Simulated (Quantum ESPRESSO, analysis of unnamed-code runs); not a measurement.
### Vibrations at S_Br in KBr (Fm-3m) from displaced atoms (Quantum ESPRESSO)

The cell holds 64 atoms: 32 K, 31 Br and 1 S. Its edges and angles: a = 13.343 Å, b = 13.343 Å, c = 13.343 Å, α = 90.0°, β = 90.0°, γ = 90.0°. It derives from KBr. Nearest the centre at fractional (0.250, 0.500, 0.500): S31 at 0.01 Å, K57 at 3.07 Å, K27 at 3.08 Å, K19 at 3.08 Å, K12 at 3.08 Å, K28 at 3.08 Å, K25 at 3.08 Å, Br53 at 4.77 Å. The cell carries charge −1.

```yaml
method: Quantum ESPRESSO plane-wave DFT, PBE, GBRV 1.5 PBE potentials; relaxation of all atoms of a defect supercell at fixed charge in a uniform background (and 2 further levels or steps)
program: Quantum ESPRESSO 7.5 and analysis of the unnamed code runs 0.2.0
settings_of_one_run: cutoff 612.256 eV, 264 bands, valence K: 9.0, Br: 7.0, S: 6.0 e, potential kinds K: us, Br: us, S: us
cost: 43 runs, 2.9 h in all on 4 MPI ranks of Arm Neoverse V2, shared host (the runs of this entry)
notes: The cell carries charge −1 in a uniform background. Limits: harmonic modes at zero temperature, one cell at the zone centre, and PBE’s own bond lengths, which move frequencies by a few per cent; hydrogen in a bridge or a short hydrogen bond is strongly anharmonic, and modes on the outer displaced atoms depend on the cut.
atoms_displaced: 7
highest_modes: 185 (3 modes), 138, 109 (5 modes), 105 (3 modes) cm⁻¹
highest_mode_lies_on: S31, share 0.78
```

The highest mode lies at 185 cm⁻¹, with a share of 0.78 on S31. In the relaxed cell the nearest neighbours of S31 are K25 at 3.07 Å, K27 at 3.07 Å and K12 at 3.08 Å.

[Logs are printed without paths, hosts, clocks, repeated set-up lines and the standing remarks that a program may print on its own settings, such as how far it seeks lower states.]

[Hosts, paths, dates, database ids (printed as entryN), source tags and the programs' standing remarks are cut or masked in the printed files.]
